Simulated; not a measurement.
# Quasiparticle gap of WSSe/WSSe (bilayer of trigonal-prismatic sheets), part 2 of 2

How far does one-shot GW move the PBE gap of WSSe/WSSe (bilayer of trigonal-prismatic sheets)?

PBE, then G0W0 on it, plane waves, PAW. Known limits of the many-body steps: not at the basis limit; coarse mesh for a sheet; no spin-orbit coupling.

So far. Step 3 (Bands along the symmetry lines): The gap is indirect, with the least direct gap 0.69 eV higher.

**4. G0W0 on the 6×6×1 mesh**

Now the one-shot GW correction: screening in the RPA, then the self-energy of the levels asked for. This step takes PAW set soft_1 files.

This step: G0W0 on PBE, plane waves, PAW; PAW set soft_1.

Input file input.yaml:

```yaml
crystal:
  lattice:
    - [3.2206075182, 0.0, 0.0]
    - [-1.6103037591, 2.7891279264, 0.0]
    - [0.0, 0.0, 42.0]
  atoms:
    - { symbol: W, position: [0.3333333333, 0.6666666667, 0.4291374954] }
    - { symbol: S, position: [0.6666666667, 0.3333333333, 0.4657719506] }
    - { symbol: Se, position: [0.6666666667, 0.3333333333, 0.3882239616] }
    - { symbol: W, position: [0.6666666667, 0.3333333333, 0.5708793871] }
    - { symbol: S, position: [0.0, 0.0, 0.5342191129] }
    - { symbol: Se, position: [0.0, 0.0, 0.6117760384] }
  periodic: [true, true, false]
kpoints:
  mp_grid: { grid: [6, 6, 1] }
hamiltonian:
  xc: pbe
  pseudopotentials: { kind: paw, paw: { folder: soft_1 } }
scf:
  occupations: { method: fixed }
  convergence: { dr2_threshold: 1.0e-10 }
gw:
  n_empty_bands: 556
  ecut_chi: 75.0
  qp_bands: [v2, c2]
  qp_kpoints: band_edges
  screening: { model: contour_deformation }
```

Command:

```console
$ dft run input.yaml --threads 4 --pin off --max-ram 17510MiB --backend cpu --events-out ev --progress --plain --runs-dir out
```

Numbers of over 12 decimals in the logs are rounded to 6 here.

Output:

```text
[...]
Crystal: 6 atoms, lattice volume = 377.273 Å³
Basis set: ecut = 420 eV, 7485 PW (Γ)
Bands: 44, of which v1, the nominal top of the filled ones, is band 36 counted from 1 (35 counted from 0)
Symmetry: 6 space group operations
[...]
k-points: 7 of 36 (time reversal used)
[...]
SCF iter   1: F=—  HF=-33518.875920 eV  |F-HF|=—  |Δ(HF+E_count)|=         —  Δρ=2.21e-2  dr2=2.99e0  ethr=3.10e-3  ⟨swp⟩=6.9  Hψ=1496  notcnv=0  defer=36
[...]
SCF iter  16: F=-33518.154029 eV  HF=-33518.154029 eV  |F-HF|=1.67e-10  |Δ(HF+E_count)|=  4.37e-11  Δρ=1.11e-7  dr2=6.28e-11  ethr=1.00e-12  ⟨swp⟩=18.9  Hψ=2075  notcnv=0
SCF 1 converged in 16 iterations: F = -33518.154029 eV  dr2 = 6.28e-11
[...]
G₀W₀ screening: q 1/7
[... further progress lines ...]
SCF converged after 16 iterations
Free energy (F): -33518.154029 eV
[...]
Internal energy: -33518.154029 eV  (E = F + TS)
E sigma→0 (E₀):  -33518.154029 eV
Fermi energy:    -4.398274 eV
[...]
--- Band table (eV; the first three rows and the last of 7) ---
  k-point 0: bands = [... 32 lower, -6.2034, -6.2034, -5.4939, -4.3983, -2.1567, -2.1567, -2.0007, -2.0007, ... 4 higher]
  k-point 1: bands = [... 32 lower, -6.5502, -6.3700, -5.6010, -5.1423, -2.9109, -2.7054, -2.3543, -2.2666, ... 4 higher]
  k-point 2: bands = [... 32 lower, -6.3326, -6.2871, -6.2279, -6.0784, -2.8494, -2.5956, -2.5948, -2.4620, ... 4 higher]
  k-point 6: bands = [... 32 lower, -7.4865, -7.3252, -5.0767, -4.9797, -3.2626, -3.1771, -2.0621, -1.9858, ... 4 higher]
--- G₀W₀: contour deformation, 7 samples at zero and on the imaginary axis and 1 off it, 36 q-points, 556 empty bands' worth ---
  eigenvalues of the whole cell's RPA ε∞ on this k-mesh (on a slab, of 1 + 4πα/V) = 1.2510, 5.2383, 5.2383; static W/v taken at q = 0 is 0.349175
  gw.qp_kpoints: band_edges: 5 of 7 stored k-points solved, in 1 pass; an edge of the gap read off the rows below is read off those points alone
    valence top: of the k-points left out ik 3 came nearest to being solved in a further pass, in band 36 (counted from 1, as in the quasiparticle table): it holds the edge there only if its correction is more favourable than any solved in that band by at least 1.491 eV; those differ by 0.086 eV
    conduction bottom: of the k-points left out ik 2 came nearest to being solved in a further pass, in band 37 (counted from 1, as in the quasiparticle table): it holds the edge there only if its correction is more favourable than any solved in that band by at least 0.523 eV; those differ by 0.159 eV
    ik  band        ε_KS         Σx   Σc(E_QP)       V_xc       Z   E_QP_lin       E_QP  E_QP is
     0    35     -5.4939   -18.2251     0.9930   -17.0629  0.7357    -5.6639    -5.6631  root
     0    36     -4.3983   -19.1526     0.7461   -18.3350  0.7432    -4.4698    -4.4697  root
     0    37     -2.1567   -13.8583    -3.9175   -18.3355  0.7386    -1.5884    -1.5971  root
     0    38     -2.1567   -13.8583    -3.9175   -18.3355  0.7386    -1.5884    -1.5971  root
     1    35     -5.6010   -18.8038     1.1207   -17.5380  0.7343    -5.7465    -5.7461  root
     1    36     -5.1423   -19.0081     1.0768   -17.8213  0.7395    -5.2525    -5.2523  root
     1    37     -2.9109   -12.9826    -3.5797   -16.9883  0.7479    -2.4806    -2.4849  root
     1    38     -2.7054   -13.2466    -3.6669   -17.3871  0.7477    -2.2259    -2.2317  root
     4    35     -5.8011   -19.2821     1.3746   -17.7564  0.7341    -5.9527    -5.9522  root
     4    36     -5.7025   -19.3307     1.3775   -17.8031  0.7339    -5.8531    -5.8526  root
     4    37     -3.3723   -13.1060    -3.4576   -16.9644  0.7504    -2.9681    -2.9716  root
     4    38     -3.0738   -13.5550    -3.5973   -17.6110  0.7471    -2.6103    -2.6153  root
     5    35     -5.6030   -18.6068     1.0934   -17.3477  0.7395    -5.7693    -5.7687  root
     5    36     -5.4827   -18.7156     1.0951   -17.4630  0.7395    -5.6407    -5.6402  root
     5    37     -2.7857   -14.5711    -3.7902   -18.8230  0.7383    -2.3185    -2.3240  root
     5    38     -2.5910   -14.7345    -3.8418   -19.0592  0.7358    -2.1013    -2.1081  root
     6    35     -5.0767   -18.6268     0.6012   -17.9090  0.7423    -5.1935    -5.1933  root
     6    36     -4.9797   -18.6628     0.5994   -17.9510  0.7423    -5.0922    -5.0920  root
     6    37     -3.2626   -15.6392    -3.6472   -19.7970  0.7395    -2.7461    -2.7521  root
     6    38     -3.1771   -15.6251    -3.6429   -19.7790  0.7396    -2.6602    -2.6662  root
```

It took 11 min on 4 threads of Arm Neoverse V1, shared host; peak memory 7 GiB.

This step gave:

```yaml
bands_summed: 592
plane_waves_in_the_screening_matrix: 539
q_points_in_the_mesh: 36
g0w0_gap_on_the_mesh: 1.498 eV
k_of_the_valence_top: 0, 0, 0
k_of_the_conduction_bottom: 0.1667, 0.1667, 0
starting_gap_on_the_mesh: 1.026 eV
z_at_the_valence_top: 0.7432
z_at_the_conduction_bottom: 0.7504
least_direct_g0w0_gap_on_the_computed_points: 2.340 eV
```

The gap on the mesh goes from 1.03 eV to 1.50 eV, a correction of +0.47 eV. Between the two edge states, bare exchange in place of the xc potential would open the gap by 4.68 eV, and correlation takes back 4.20 eV.

Limits: finite bands, cutoff and mesh; coarse mesh for a sheet; no spin-orbit coupling. v1 is the top filled band, c1 the lowest empty one. Levels before and after the correction, in eV, zero at the valence-band top of each column:

|  | conduction bottom | valence top |
| --- | --- | --- |
| Kohn-Sham | 1.03 | 0.00 |
| G0W0 | 1.50 | 0.00 |

|  | level | occupation | energy (eV) |
| --- | --- | --- | --- |
| Kohn-Sham | Γ v2 | 2 | -1.096 |
| Kohn-Sham | Γ v1 | 2 | 0.000 |
| Kohn-Sham | Γ c1-c2 | 0 | 2.242 |
| Kohn-Sham | (0.167 0.167 0) v2 | 2 | -1.403 |
| Kohn-Sham | (0.167 0.167 0) v1 | 2 | -1.304 |
| Kohn-Sham | (0.167 0.167 0) c1 | 0 | 1.026 |
| Kohn-Sham | (0.167 0.167 0) c2 | 0 | 1.324 |
| G0W0 | Γ v2 | 2 | -1.193 |
| G0W0 | Γ v1 | 2 | 0.000 |
| G0W0 | Γ c1-c2 | 0 | 2.873 |
| G0W0 | (0.167 0.167 0) v2 | 2 | -1.482 |
| G0W0 | (0.167 0.167 0) v1 | 2 | -1.383 |
| G0W0 | (0.167 0.167 0) c1 | 0 | 1.498 |
| G0W0 | (0.167 0.167 0) c2 | 0 | 1.854 |

The parts of the quasiparticle energy at the two band edges (eV; QP = start + Σx + Σc − Vxc):

| run | edge | start | Σx | Σc | Vxc | Z | QP |
| --- | --- | --- | --- | --- | --- | --- | --- |
| G0W0 | valence top | -4.40 | -19.15 | 0.75 | -18.34 | 0.74 | -4.47 |
| G0W0 | conduction bottom | -3.37 | -13.11 | -3.46 | -16.96 | 0.75 | -2.97 |

**5. Spin-orbit coupling**

The many-body steps leave out spin-orbit coupling, so its effect is taken from a two-component run, with twice the bands.

This step: DFT, PBE with spin-orbit coupling, plane waves, PAW; PAW set soft_1.

input.yaml, as its differences from that of step 4:

```diff
@@ -14,14 +14,22 @@
 kpoints:
-  mp_grid: { grid: [6, 6, 1] }
+  mp_grid: { grid: [9, 9, 1] }
+  band_path:
+    path:
+      - [0.0, 0.0, 0.0]
+      - [0.5, 0.0, 0.0]
+      - [0.3333333333, 0.3333333333, 0.0]
+      - [0.1666666667, 0.1666666667, 0.0]
+    npoints: 1
 hamiltonian:
   xc: pbe
-  pseudopotentials: { kind: paw, paw: { folder: soft_1 } }
+  pseudopotentials: { kind: paw_fr, paw: { folder: soft_1 } }
 scf:
-  occupations: { method: fixed }
-  convergence: { dr2_threshold: 1.0e-10 }
-gw:
-  n_empty_bands: 556
-  ecut_chi: 75.0
-  qp_bands: [v2, c2]
-  qp_kpoints: band_edges
-  screening: { model: contour_deformation }
+  occupations: { method: fermi_dirac, width: 0.02 }
+  n_extra_bands: 12
+magnetization:
+  noncollinear: true
+  spin_orbit: true
+output:
+  eigenvalues: true
+  forces: true
+  stress: true
```

Output:

```text
[...]
non-collinear run that drives no moment, with spin-orbit: no starting moment large enough to seed its density (crystal.atoms[].spin), no starting occupations that ask for one, no magnetisation constraint and no magnetic field, so the semilocal B_xc is pinned to zero
Crystal: 6 atoms, lattice volume = 377.273 Å³
Basis set: ecut = 420 eV, 7485 PW (Γ), exchange–correlation on 48×48×576 points (8 copies of the dense FFT grid, shifted against one another)
Bands: 84, of which v1, the nominal top of the filled ones, is band 72 counted from 1 (71 counted from 0)
Symmetry: 6 space group operations + 6 with time reversal
[...]
k-points: 12 of 81 (time reversal used)
Projection manifold: j_resolved (fully-relativistic pseudo-atomic orbitals)
[...]
SCF iter   1: F=—  HF=-33568.502960 eV  |F-HF|=—  |Δ(HF+E_count)|=         —  Δρ=2.27e-2  dr2=3.09e0  dr2_m=0.00e0 (ungated)  ethr=3.10e-3  |M|=0.00e0 ∫|m|=0.00e0 μB  |m|>n=0.0e0 m-floor=0.0e0 τ_xc=0.0e0  β_m=0.30  ⟨swp⟩=11.9  Hψ=6639  notcnv=0
[...]
spin=Noncollinear: Resta preconditioning applied to the charge; magnetization (m_x, m_y, m_z) channels mix plain (no charge-response kernel on spin).
SCF iter   2: F=—  HF=-33567.981134 eV  |F-HF|=—  |Δ(HF+E_count)|=   5.22e-1  Δρ=1.47e-2  dr2=9.91e-1  dr2_m=0.00e0 (ungated)  ethr=3.10e-3  |M|=0.00e0 ∫|m|=0.00e0 μB  |m|>n=0.0e0 m-floor=0.0e0 τ_xc=0.0e0  β_m=0.44  ⟨swp⟩=3.7  Hψ=1652  notcnv=0  defer=72
[...]
SCF iter  13: F=-33567.730118 eV  HF=-33567.730118 eV  |F-HF|=1.71e-8  |Δ(HF+E_count)|=   2.03e-9  Δρ=9.57e-7  dr2=2.21e-8  dr2_m=0.00e0 (ungated)  ethr=1.39e-10  |M|=0.00e0 ∫|m|=0.00e0 μB  |m|>n=0.0e0 m-floor=0.0e0 τ_xc=0.0e0  ⟨swp⟩=20.1  Hψ=6315  notcnv=0
SCF 1 converged in 13 iterations: F = -33567.730118 eV  dr2 = 2.21e-8
[...]
SCF converged after 13 iterations
Magnetization: |M| = 0.0000 μB,  M = (+0.0000, +0.0000, +0.0000) μB
Absolute magnetization: 0.0000 μB (∫|m|)
  site 0: m = (+0.0000, +0.0000, +0.0000) μB, |m| = 0.0000 μB  (R = 1.00 Å)
  site 1: m = (+0.0000, +0.0000, +0.0000) μB, |m| = 0.0000 μB  (R = 1.00 Å)
  site 2: m = (+0.0000, +0.0000, +0.0000) μB, |m| = 0.0000 μB  (R = 1.04 Å)
  site 3: m = (+0.0000, +0.0000, +0.0000) μB, |m| = 0.0000 μB  (R = 1.00 Å)
  site 4: m = (+0.0000, +0.0000, +0.0000) μB, |m| = 0.0000 μB  (R = 1.00 Å)
  site 5: m = (+0.0000, +0.0000, +0.0000) μB, |m| = 0.0000 μB  (R = 1.04 Å)
Free energy (F): -33567.730118 eV
[...]
Internal energy: -33567.730118 eV  (E = F + TS)
E sigma→0 (E₀):  -33567.730118 eV
Fermi energy:    -3.895059 eV
[...]
--- Forces (eV/Å), atoms counted from 1 ---
  atom   1  W      0.00000000     0.00000000    -0.07527080
  atom   2  S      0.00000000    -0.00000000    -0.01998641
  atom   3  Se    -0.00000000    -0.00000000    -0.13707418
  atom   4  W      0.00000000     0.00000000     0.07425821
  atom   5  S      0.00000000    -0.00000000     0.02083366
  atom   6  Se    -0.00000000    -0.00000000     0.13723750
  max |Σ_I F_I| component: 2.02e-6 eV/Å
--- 2D stress c σ (N/m, compression-positive) ---
        4.258135      -0.000000       0.000000
        0.000000       4.258135       0.000000
        0.000000       0.000000       0.000000
  P = ½ c Tr σ = 4.2581 N/m
--- Band table (eV; the first three rows and the last of 12) ---
  k-point 0: bands = [... 68 lower, -5.4196, -5.4196, -4.3735, -4.3735, -2.2136, -2.2136, -2.1492, -2.1492, ... 8 higher]
  k-point 1: bands = [... 68 lower, -5.4628, -5.4547, -4.7285, -4.7209, -2.5567, -2.5270, -2.4375, -2.4087, ... 8 higher]
  k-point 2: bands = [... 68 lower, -5.7980, -5.7713, -5.5606, -5.5279, -3.1616, -3.1131, -2.8215, -2.7780, ... 8 higher]
  k-point 11: bands = [... 68 lower, -5.2804, -5.1822, -4.8476, -4.7498, -3.3028, -3.2649, -3.2135, -3.1772, ... 8 higher]
```

The job ended after 67 s (4 threads; peak memory 2.6 GiB; 4.3 min of CPU time).

Numbers from this step:

- gap: 0.9111 eV
- valence top at: Γ
- conduction bottom at: k = (0.167, 0.167, 0.000)
- least direct gap: 1.447 eV
- cell height: 42 Å
- thickness between outer atoms: 9.389 Å
- ionisation potential (top face): 4.328 eV
- electron affinity (top face): 3.417 eV

The gap stands −0.11 eV against PBE.

With spin-orbit coupling the PBE gap goes from 1.024 eV to 0.911 eV, a change of −0.113 eV, read at the same corners and edge points and on the mesh. Added to the G0W0 gap, 1.498 eV, it gives 1.385 eV.

**6. Summary of results**

- PBE gap: 1.02 eV, indirect
- G0W0 gap on the mesh: 1.50 eV, from k = Γ to k = (0.167, 0.167, 0.000)
- with the spin-orbit change: 1.38 eV
- GW settings: 6×6×1 mesh, 556 empty bands, screening to 75 eV, PAW set soft_1 files
- known limits: not at the basis limit; coarse mesh for a sheet

G0W0 changes the gap by +0.47 eV, from 1.03 eV to 1.50 eV on the mesh: the valence edge shifts by −0.07 eV and the conduction edge by +0.40 eV on the run's own scale; in a sheet such absolute shifts are far from their band limit. Z is 0.74 and 0.75 at the edges, as usual for well-defined quasiparticles. The GW step took 11 min, about 43 times the 15 s of the PBE step. The run is at finite bands, cutoff and mesh; with a second rung (260 bands and 41 eV gave 1.44 eV, 592 bands and 75 eV 1.50 eV), a line in one over the bands estimates the limit at 1.55 eV on this mesh. The mesh in the plane is coarse for a sheet; gap and any exciton binding can still move on denser ones.

[Paths, hosts, dates, memory and timing lines, banners, echoed tables and standing remarks are left out of the program output.]

[Logs are printed without paths, hosts, clocks, repeated set-up lines and the standing remarks that a program may print on its own settings, such as how far it seeks lower states.]

[Runs of the session that timed out or met a known fault of the program may be left out.]

[Cells called generated may have been cut or substituted from an entry of the Crystallography Open Database or the Materials Project.]

[Hosts, paths, dates, database ids (printed as entryN), source tags and the programs' standing remarks are cut or masked in the printed files.]
